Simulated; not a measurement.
## CsSnBr3 (model cell, started as cubic perovskite with Sn in the octahedra): following an unstable mode

Wanted: the energy along a soft mode of CsSnBr3 (model cell, started as cubic perovskite with Sn in the octahedra) and the structure at the end.

Method: DFT PBEsol, scalar-relativistic, plane waves, PAW; PAW set soft_1.

Most raw output is cut from this account.

In doubt: the program warns that the response may not be converged on this k-mesh (step 8), which bears on the force constants and all frequencies.

**1. The starting structure**

The structure is cubic, space group Pm-3m (No. 221). Conventional cell: a = 5.765 Å, b = 5.765 Å, c = 5.765 Å, α = 90.00°, β = 90.00°, γ = 90.00°. Nearest to Cs lie 12 Br at 4.08 Å. Sn has 6 Br at 2.88 Å nearest. Br has 2 Sn at 2.88 Å and 4 Cs at 4.08 Å nearest. Farther neighbours and most contacts between anions are not listed.

**2. Phonons on a q mesh**

The cell comes from relaxations at this level that are not shown. Stability and thermal properties need the whole zone. Linear response on a 2×2×2 q mesh gives force constants as far as a supercell of that size would.

input.yaml reads:

```yaml
crystal:
  lattice:
    - [5.7647668433, 0.0, 0.0]
    - [0.0, 5.7647668433, 0.0]
    - [0.0, 0.0, 5.7647668433]
  atoms:
    - { symbol: Cs, position: [0.0, 0.0, 0.0] }
    - { symbol: Sn, position: [0.5, 0.5, 0.5] }
    - { symbol: Br, position: [0.5, 0.5, 0.0] }
    - { symbol: Br, position: [0.5, 0.0, 0.5] }
    - { symbol: Br, position: [0.0, 0.5, 0.5] }
kpoints:
  mp_grid: { grid: [6, 6, 6] }
hamiltonian:
  xc: pbesol
  pseudopotentials: { kind: paw, paw: { folder: soft_1 }, xc_functional: pbe }
scf:
  occupations: { method: gaussian, width: 0.02 }
output:
  eigenvalues: true
phonons:
  method: dfpt
  qmesh: [2, 2, 2]
  temperatures: { t_max: 1000, t_step: 50 }
  qpath:
    path:
      - [[0.0, 0.0, 0.0], [0.0, 0.5, 0.0], [0.5, 0.5, 0.0], [0.0, 0.0, 0.0], [0.5, 0.5, 0.5], [0.0, 0.5, 0.0]]
      - [[0.5, 0.5, 0.5], [0.5, 0.5, 0.0]]
    npoints: 10
```

Started as:

```console
$ dft run input.yaml --threads 4 --pin off --max-ram 16384MiB --backend cpu --events-out ev --progress --plain --runs-dir out
```

Wall time 4 min (4 threads of Arm Neoverse V1, shared host); peak memory 1.4 GiB.

Numbers from this step:

```
gap on the k-mesh                                       : 0.2184 eV
volume per atom                                         : 38.32 Å³
sum-rule residual before enforcement                    : 2.42e-5 eV/Å²
lowest frequency on the path                            : -24.09 cm⁻¹
point group                                             : m-3m
highest frequency on the path or at a solved wavevector : 157.7 cm⁻¹
highest optical mode at the zone centre (no LO-TO term) : 67.9 cm⁻¹
lowest optical zone-centre mode                         : 6.04 cm⁻¹
lowest mode on the q mesh (acoustic modes at Γ apart)   : -24.09 cm⁻¹
```

Frequencies (cm⁻¹) solved at each irreducible wavevector; negative means imaginary. Frequencies by wavevector, by row:

| q in reciprocal lattice units | star | mode 1 | mode 2 | mode 3 | mode 4 | mode 13 | mode 14 | mode 15 |
| --- | --- | --- | --- | --- | --- | --- | --- | --- |
| 0 0 0 | 1 | 0 | 0 | 0 | 6 | 67.9 | 67.9 | 67.9 |
| 0 0 -0.5 | 3 | 12.9 | 12.9 | 18.5 | 18.5 | 72.8 | 125.2 | 150.8 |
| 0 -0.5 -0.5 | 3 | -24.1 | 14.7 | 16.2 | 16.2 | 123.7 | 137.8 | 154.7 |
| -0.5 -0.5 -0.5 | 1 | -24.1 | -24.1 | -24.1 | 16.2 | 137.6 | 137.6 | 157.7 |

Interpolated from a 2×2×2 q mesh, with the LO-TO term (at Γ the limit along the path; where Γ stands inside the path, tables give the limit on arrival). The phonon branches at the labelled points (cm⁻¹):

| point | branch 1 | branch 2 | branch 3 | branch 4 | branch 12 | branch 13 | branch 14 | branch 15 |
| --- | --- | --- | --- | --- | --- | --- | --- | --- |
| Γ | 0 | 0 | 0 | 6 | 38 | 68 | 68 | 150 |
| halfway | 10 | 10 | 15 | 15 | 70 | 70 | 87 | 153 |
| X | 13 | 13 | 18 | 18 | 73 | 73 | 125 | 151 |
| halfway | -5 | 14 | 15 | 25 | 92 | 112 | 124 | 152 |
| M | -24 | 15 | 16 | 16 | 124 | 124 | 138 | 155 |
| halfway | 12 | 13 | 19 | 22 | 88 | 91 | 101 | 149 |
| Γ | 0 | 0 | 0 | 6 | 38 | 68 | 68 | 150 |
| halfway | 13 | 14 | 14 | 18 | 92 | 104 | 104 | 147 |
| R | -24 | -24 | -24 | 16 | 124 | 138 | 138 | 158 |
| halfway | -10 | 6 | 15 | 16 | 106 | 117 | 124 | 152 |
| X | 13 | 13 | 18 | 18 | 73 | 73 | 125 | 151 |
| jump to R | -24 | -24 | -24 | 16 | 124 | 138 | 138 | 158 |
| halfway | -24 | -7 | -7 | 16 | 124 | 124 | 138 | 155 |
| M | -24 | 15 | 16 | 16 | 124 | 124 | 138 | 155 |

Symmetry leaves 4 wavevectors to solve. The lowest mode among them, the acoustic zeros apart, lies at q = (0, -0.5, -0.5) and is imaginary, 24.1i cm⁻¹, so the energy falls along it.

**3. The mode frozen in, largest atomic shift 0 Å**

The mode followed lies at q = (-0.5, -0.5, -0.5) with frequency 24.1i cm⁻¹ and is 3-fold degenerate, the softest among the wavevectors solved. At small amplitude the distorted cell has space group no. 167 by a symmetry search on the positions. The undistorted cell that holds it gives the zero of energy on the same k mesh.

System of this step: CsSnBr3 (model cell, started as cubic perovskite with Sn in the octahedra). Symmetry: Pm-3m, No. 221, cubic system. Conventional cell: a = 5.765 Å, b = 5.765 Å, c = 5.765 Å, α = 90.00°, β = 90.00°, γ = 90.00°. Cs has 12 Br at 4.08 Å nearest. Nearest to Sn lie 6 Br at 2.88 Å. Nearest to Br lie 2 Sn at 2.88 Å and 4 Cs at 4.08 Å. Farther neighbours and most contacts between anions are not listed.

input.yaml, the sections that differ from step 2:

```yaml
crystal:
  lattice:
    - [5.7647668433, 5.7647668433, 0.0]
    - [5.7647668433, 0.0, 5.7647668433]
    - [5.7647668433, 0.0, -5.7647668433]
  atoms:
    - { symbol: Cs, position: [0.0, 0.0, 0.0] }
    - { symbol: Cs, position: [0.0, 0.5, 0.5] }
    - { symbol: Sn, position: [0.5, 0.25, 0.75] }
    - { symbol: Sn, position: [0.5, 0.75, 0.25] }
    - { symbol: Br, position: [0.5, 0.0, 0.0] }
    - { symbol: Br, position: [0.5, 0.5, 0.5] }
    - { symbol: Br, position: [0.0, 0.5, 0.0] }
    - { symbol: Br, position: [0.0, 0.0, 0.5] }
    - { symbol: Br, position: [0.5, 0.0, 0.5] }
    - { symbol: Br, position: [0.5, 0.5, 0.0] }
output:
  forces: true
  stress: true
  eigenvalues: true
# kpoints, hamiltonian, scf: as in step 2
# phonons: removed
```

Run time: 8 s. Hardware: 4 threads; peak memory 1 GiB.

Numbers from this step:

```yaml
pressure: -0.04670 GPa
gap_on_the_k_mesh: 0.2205 eV
energy_from_the_undistorted_cell: 0 meV/atom
```

The run ends at a pressure of -0.05 GPa.

**4. The mode frozen in, largest atomic shift 0.32 Å**

The atoms are moved along the unstable eigenvector, the largest shift by 0.32 Å, with the cell fixed.

input.yaml, the sections that differ from step 3:

```yaml
crystal:
  lattice:
    - [5.7647668433, 5.7647668433, 0.0]
    - [5.7647668433, 0.0, 5.7647668433]
    - [5.7647668433, 0.0, -5.7647668433]
  atoms:
    - { symbol: Cs, position: [0.0, 0.0, 0.0] }
    - { symbol: Cs, position: [0.0, 0.5, 0.5] }
    - { symbol: Sn, position: [0.5, 0.25, 0.75] }
    - { symbol: Sn, position: [0.5, 0.75, 0.25] }
    - { symbol: Br, position: [0.4607487733, 0.0, 0.0] }
    - { symbol: Br, position: [0.5392512267, 0.5, 0.5] }
    - { symbol: Br, position: [0.0, 0.5392512267, 0.0] }
    - { symbol: Br, position: [0.0, -0.0392512267, 0.5] }
    - { symbol: Br, position: [0.4607487733, 0.0392512267, 0.5] }
    - { symbol: Br, position: [0.5392512267, 0.4607487733, 0.0] }
# kpoints, hamiltonian, scf, output: as in step 3
```

The job ended after 15 s (4 threads; peak memory 1.2 GiB; 60 s of CPU time).

Numbers from this step:

```yaml
pressure: -0.1759 GPa
gap_on_the_k_mesh: 0.4157 eV
energy_from_the_undistorted_cell: -2.831 meV/atom
```

The energy, extrapolated to zero smearing, is -2.83 meV/atom against the undistorted cell.

The run ends at a pressure of -0.18 GPa, with forces up to 0.010 eV/Å.

**5. Energy along the mode, all amplitudes (two of the runs are shown above)**

An imaginary frequency means negative curvature, so the energy should fall and then rise again as anharmonic terms take over.

This step gave:

```yaml
depth_at_the_lowest_point_sampled: 2.831 meV/atom
largest_atomic_shift_at_that_point: 0.32 Å
```

Energy from the parent against largest atomic shift:

| largest atomic shift (Å) | energy from the parent (meV/atom) |
| --- | --- |
| 0.000 | 0 |
| 0.040 | -0.072 |
| 0.080 | -0.284 |
| 0.140 | -0.825 |
| 0.220 | -1.79 |
| 0.320 | -2.83 |
| 0.450 | -2.00 |
| 0.600 | 6.76 |

Displacement at unit largest shift by atom:

| atom | x (Å) | y (Å) | z (Å) | size |
| --- | --- | --- | --- | --- |
| Cs1 | 0.000 | 0.000 | 0.000 | 0.000 |
| Cs2 | 0.000 | 0.000 | 0.000 | 0.000 |
| Sn3 | 0.000 | 0.000 | 0.000 | 0.000 |
| Sn4 | 0.000 | 0.000 | 0.000 | 0.000 |
| Br5 | -0.707 | -0.707 | 0.000 | 1.000 |
| Br6 | 0.707 | 0.707 | 0.000 | 1.000 |
| Br7 | 0.707 | 0.000 | 0.707 | 1.000 |
| Br8 | -0.707 | 0.000 | -0.707 | 1.000 |
| Br9 | 0.000 | -0.707 | 0.707 | 1.000 |
| Br10 | 0.000 | 0.707 | -0.707 | 1.000 |

The lowest of the steps tried is at 0.32 Å, 2.83 meV/atom below the parent; the bottom of the well need not coincide with a step.

**6. Relaxing from the distorted cell**

Starting from the lowest point found, all atoms and the cell are let go, so that strain and other modes of the same symmetry can join in.

input.yaml: that of step 4 with these lines changed.

```diff
@@ -27 +27,6 @@
   eigenvalues: true
+relax:
+  adjacent_minimum: "off"
+  f_tol: 0.002
+  max_steps: 120
+  cell: { stress_tol: 0.03 }
```

Elapsed: 82 s, on 4 threads; peak memory 1.2 GiB; 5.3 min of CPU time.

Step by step:

| step | energy less that of the first step (eV) | largest force component (eV/Å) | pressure (GPa) | volume (Å³) |
| --- | --- | --- | --- | --- |
| 1 | 0.0000 | 0.0073 | -0.18 | 383.16 |
| 2 | -0.0028 | 0.0081 | -0.07 | 381.18 |
| 3 | -0.0063 | 0.0067 | 0.06 | 378.51 |
| 4 | -0.0079 | 0.0008 | -0.02 | 379.14 |
| 5 | -0.0079 | 0.0004 | 0.00 | 378.76 |
| 6* | -0.0078 | 0.0004 | 0.00 | 378.76 |

Relaxation steps marked * repeat the geometry before them on a plane-wave basis chosen anew for their cell, so energy and pressure can jump there.

Forces are held to the 12 operations that the run works with; a distortion that breaks them can't arise in this run.

| conventional cell, symmetrised | before | after | change |
| --- | --- | --- | --- |
| a (Å) | 8.153 | 8.186 | +0.4 % |
| b (Å) | 8.153 | 8.186 | +0.4 % |
| c (Å) | 19.970 | 19.579 | -2.0 % |
| volume (Å³/atom) | 38.32 | 37.88 | -1.1 % |

The atoms that moved most (Å, as changes of fractional coordinates times the final cell):

| atom | dx | dy | dz | length |
| --- | --- | --- | --- | --- |
| Br8 | -0.053 | 0.000 | -0.053 | 0.075 |
| Br9 | 0.000 | -0.053 | 0.053 | 0.075 |
| Br10 | 0.000 | 0.053 | -0.053 | 0.075 |
| Br5 | -0.053 | -0.053 | 0.000 | 0.075 |
| Br7 | 0.053 | 0.000 | 0.053 | 0.075 |
| Br6 | 0.053 | 0.053 | 0.000 | 0.075 |

This step gave:

```
pressure          : -0.002816 GPa
gap on the k-mesh : 0.4653 eV
volume per atom   : 37.88 Å³
```

The distorted start has space group R-3c; the relaxation ends in R-3c.

**7. The new phase in its own primitive cell**

The relaxed structure is symmetrised, reduced to its primitive cell and relaxed tightly, as its phonons need.

input.yaml reads:

```yaml
crystal:
  lattice:
    - [4.0931180866, 2.3631628291, 6.5263536548]
    - [-4.0931180866, 2.3631628291, 6.5263536548]
    - [0.0, -4.7263256582, 6.5263536548]
  atoms:
    - { symbol: Cs, position: [0.75, 0.75, 0.75] }
    - { symbol: Cs, position: [0.25, 0.25, 0.25] }
    - { symbol: Sn, position: [0.5, 0.5, 0.5] }
    - { symbol: Sn, position: [0.0, 0.0, 0.0] }
    - { symbol: Br, position: [0.2015943111, 0.75, 0.2984056889] }
    - { symbol: Br, position: [0.7984056889, 0.25, 0.7015943111] }
    - { symbol: Br, position: [0.2984056889, 0.2015943111, 0.75] }
    - { symbol: Br, position: [0.7015943111, 0.7984056889, 0.25] }
    - { symbol: Br, position: [0.25, 0.7015943111, 0.7984056889] }
    - { symbol: Br, position: [0.75, 0.2984056889, 0.2015943111] }
kpoints:
  mp_grid: { grid: [6, 6, 6] }
hamiltonian:
  xc: pbesol
  pseudopotentials: { kind: paw, paw: { folder: soft_1 }, xc_functional: pbe }
scf:
  occupations: { method: fixed }
output:
  forces: true
  stress: true
  eigenvalues: true
relax:
  adjacent_minimum: "off"
  f_tol: 0.001
  max_steps: 60
  cell: { stress_tol: 0.01 }
```

It took 31 s on 4 threads; peak memory 1.1 GiB; 2 min of CPU time.

Little changed from the start: no atom moved by 0.005 Å and no cell edge by 0.1 %.

This step gave:

| Quantity | Value |
| --- | --- |
| pressure | -0.002817 GPa |
| direct gap on mesh | 0.4653 eV |

The largest force component left is 0.51 meV/Å and the pressure is -0.003 GPa, within the tolerances set. The cell now holds 37.88 Å³/atom.

**8. Modes of the new phase, occupations fixed**

A relaxed structure may still be a saddle point, so its zone-centre modes are computed. The response to a homogeneous field gives the Born charges and the dielectric tensor.

input.yaml: that of step 7 with these lines changed.

```diff
@@ -24,9 +24,6 @@
 output:
-  forces: true
-  stress: true
   eigenvalues: true
-relax:
-  adjacent_minimum: "off"
-  f_tol: 0.001
-  max_steps: 60
-  cell: { stress_tol: 0.01 }
+phonons:
+  method: dfpt
+  dielectric: true
+  rigid_motions: translations
```

The job ended after 17 min (4 threads; peak memory 8.8 GiB).

This step gave:

```
sum-rule residual before enforcement                    : 1.00e-4 eV/Å²
miss of the charge sum rule                             : 0.04325 e
estimated error of the dielectric tensor                : 0.07103
estimated error of the Born charges                     : 0.04749 e
point group                                             : -3m
highest optical mode at the zone centre (no LO-TO term) : 152.7 cm⁻¹
lowest optical zone-centre mode                         : -11.13 cm⁻¹
mean high-frequency dielectric constant                 : 7.084
largest Born charge (third of the trace)                : 4.904 e
top of the zone-centre spectrum with the field          : 155.4 cm⁻¹
```

Without the LO-TO term. Patterns of degenerate modes are one choice out of their space. Modes at Γ, with each element's share of the kinetic energy (negative means imaginary):

| mode | frequency (cm⁻¹) | symmetry | Cs % | Sn % | Br % |
| --- | --- | --- | --- | --- | --- |
| 1 | -11.1 | Eg | 8 | 0 | 92 |
| 2 | -11.1 | Eg | 8 | 0 | 92 |
| 3 | 0.0 | acoustic | 27 | 24 | 49 |
| 4 | 0.0 | acoustic | 27 | 24 | 49 |
| 5 | 0.0 | acoustic | 27 | 24 | 49 |
| 6 | 15.0 | A2u | 66 | 3 | 31 |
| 7 | 19.9 | A2g | 98 | 0 | 2 |
| 8 | 25.7 | Eu | 22 | 1 | 78 |
| 9 | 25.7 | Eu | 22 | 1 | 78 |
| 10 | 35.1 | A1g | 0 | 0 | 100 |
| 11 | 38.1 | Eg | 91 | 0 | 9 |
| 12 | 38.1 | Eg | 91 | 0 | 9 |
| 13 | 41.0 | A2u | 7 | 10 | 84 |
| 14 | 42.3 | Eu | 46 | 24 | 31 |
| 15 | 42.3 | Eu | 46 | 24 | 31 |
| 16 | 49.3 | A1u | 0 | 1 | 99 |
| 17 | 55.5 | Eu | 5 | 19 | 76 |
| 18 | 55.5 | Eu | 5 | 19 | 76 |
| 19 | 57.3 | A2g | 2 | 0 | 98 |
| 20 | 62.5 | Eu | 0 | 34 | 66 |
| 21 | 62.5 | Eu | 0 | 34 | 66 |
| 22 | 65.9 | Eg | 2 | 0 | 98 |
| 23 | 65.9 | Eg | 2 | 0 | 98 |
| 24 | 68.7 | A2u | 0 | 63 | 37 |
| 25 | 119.3 | A1u | 0 | 99 | 1 |
| 26 | 122.2 | Eu | 0 | 98 | 2 |
| 27 | 122.2 | Eu | 0 | 98 | 2 |
| 28 | 132.0 | Eg | 0 | 0 | 100 |
| 29 | 132.0 | Eg | 0 | 0 | 100 |
| 30 | 152.7 | A2g | 0 | 0 | 100 |

Displacements in mode 6 (15.0 cm⁻¹), the largest set to 1:
```
Cs1  0.00  0.00  1.00
Cs2  0.00  0.00  1.00
Sn3  0.00  0.00 -0.23
Sn4  0.00  0.00 -0.23
Br5  0.22 -0.12 -0.44
Br6  0.22 -0.12 -0.44
Br7  0.00  0.25 -0.44
Br8  0.00  0.25 -0.44
Br9 -0.22 -0.12 -0.44
Br10-0.22 -0.12 -0.44
```

Displacements in mode 8 (25.7 cm⁻¹), the largest set to 1:
```
Cs1 -0.01 -0.67  0.00
Cs2 -0.01 -0.67  0.00
Sn3 -0.04  0.13  0.00
Sn4  0.04  0.13  0.00
Br5 -0.59 -0.04  0.40
Br6 -0.59 -0.04  0.40
Br7  0.00  1.00 -0.81
Br8  0.00  1.00 -0.81
Br9  0.61 -0.03  0.41
Br10 0.61 -0.03  0.41
```

Optical modes at the zone centre, without and with the macroscopic field of the longitudinal modes; each column is sorted by frequency, so a row need not hold one and the same mode. Modes with and without the field, by row:

| rank among optical modes | no field (cm⁻¹) | q along (1, 0, 0) (cm⁻¹) | q along (0, 0, 1) (cm⁻¹) |
| --- | --- | --- | --- |
| 1 | -11.1 | -11.1 | -11.1 |
| 2 | -11.1 | -11.1 | -11.1 |
| 3 | 15 | 15 | 16.5 |
| 4 | 19.9 | 19.9 | 19.9 |
| 5 | 25.7 | 25.7 | 25.7 |
| 6 | 25.7 | 28.3 | 25.7 |
| 7 | 35.1 | 35.1 | 35.1 |
| 8 | 38.1 | 38.1 | 38.1 |
| 9 | 38.1 | 38.1 | 38.1 |
| 10 | 41 | 41 | 42.3 |
| 11 | 42.3 | 42.3 | 42.3 |
| 12 | 42.3 | 42.3 | 45 |
| 13 | 49.3 | 49.3 | 49.3 |
| 14 | 55.5 | 55.5 | 55.5 |
| 15 | 55.5 | 55.7 | 55.5 |
| 16 | 57.3 | 57.3 | 57.3 |
| 17 | 62.5 | 62.5 | 62.5 |
| 18 | 62.5 | 65.9 | 62.5 |
| 19 | 65.9 | 65.9 | 65.9 |
| 20 | 65.9 | 68.7 | 65.9 |
| 21 | 68.7 | 119.3 | 119.3 |
| 22 | 119.3 | 121.1 | 122.2 |
| 23 | 122.2 | 122.2 | 122.2 |
| 24 | 122.2 | 132 | 132 |
| 25 | 132 | 132 | 132 |
| 26 | 132 | 152.7 | 152.7 |
| 27 | 152.7 | 155.4 | 153.4 |

Born charge (rows field, columns displacement) (e), principal values of the symmetric part by kind of site:

| atom | atoms with these values | low | middle | high | mean |
| --- | --- | --- | --- | --- | --- |
| Cs1 | 2 | 1.29 | 1.33 | 1.33 | 1.32 |
| Sn3 | 2 | 4.69 | 5.01 | 5.01 | 4.90 |
| Br5 | 6 | -5.00 | -0.62 | -0.59 | -2.07 |

In full for Cs1:

```
1.33 0.00 0.00
0.00 1.33 0.00
0.00 0.00 1.29
```

High-frequency dielectric tensor:

```
7.16 0.00 0.00
0.00 7.16 0.00
0.00 0.00 6.94
```

Transverse modes; imaginary modes are left out. Infrared lines, with heights relative to the strongest:

| position (cm⁻¹) | relative intensity |
| --- | --- |
| 15 | 0.8 |
| 20 | 0.0 |
| 26 | 5.5 |
| 35 | 0.0 |
| 38 | 0.0 |
| 41 | 6.4 |
| 42 | 0.1 |
| 49 | 0.0 |
| 56 | 3.1 |
| 57 | 0.0 |
| 62 | 100 |
| 66 | 0.0 |
| 69 | 44 |
| 119 | 0.0 |
| 122 | 1.2 |
| 132 | 0.0 |
| 153 | 0.0 |

Before it was imposed, the acoustic sum rule was missed by 1.0e-4 eV/Å² and the charge sum rule by 0.043 e. The charge miss is large and points to the mesh or the basis. The lowest optical mode is imaginary, 11.1i cm⁻¹, so the energy falls along it.

The log warns of the k mesh: “the force constants stand on the 6×6×6 k-mesh, whose period is 9.38 times the interband length at k = (0.0000, 0.0000, 0.0000), direct gap 0.465 eV, under 14: take them and everything formed from them as unconverged”.

**9. Results**

- unstable mode of the parent: q = (-0.5, -0.5, -0.5), 24i cm⁻¹
- depth at the lowest point sampled: 2.83 meV/atom
- largest atomic shift at that point: 0.32 Å
- space group reached (within 0.01 Å): R-3c
- energy gained over the parent (first relaxation, on the mesh of the frozen mode): 3.61 meV/atom
- volume per atom, phase reached: 37.9 Å³
- gap on the k-mesh, phase reached: 0.465 eV
- lowest optical zone-centre mode, phase reached: -11.1 cm⁻¹
- highest optical mode at the zone centre (no LO-TO term), phase reached: 153 cm⁻¹

Along this mode the structure falls into R-3c, 3.61 meV/atom below the parent. At the parent's cell the well is 2.831 meV/atom deep on the steps tried, with its lowest point at a shift of 0.32 Å. Relaxing atoms and cell changes the gain by +0.78 meV/atom against the lowest step (energies at zero smearing). The new phase still has an imaginary mode at the zone centre of its cell, so it is a saddle point on the way to a lower structure. Of the 4 patterns followed to their end from this parent, this one ends 1.04 meV/atom above the lowest, P4/mbm. Another end point lies within 1 meV/atom; how such a difference moves with mesh and cutoff was not tested. Each path keeps the symmetry of its pattern, so a lower phase may lie along a pattern not tried. With the field response the log warns that the k mesh is coarse for the force constants too, so the frequencies may not be converged. Spin-orbit coupling is left out, which can matter for the heavy elements here. The PAW files were made for PBE and serve the other functionals too. A phonon run warned that its eigensolver left some bands unconverged in a pass. The starting cell was built on a prototype and not taken from a measurement, so the phase need not exist.

[Logs are printed without paths, hosts, clocks, repeated set-up lines and the standing remarks that a program may print on its own settings, such as how far it seeks lower states.]

[Hosts, paths, dates, database ids (printed as entryN), source tags and the programs' standing remarks are cut or masked in the printed files.]
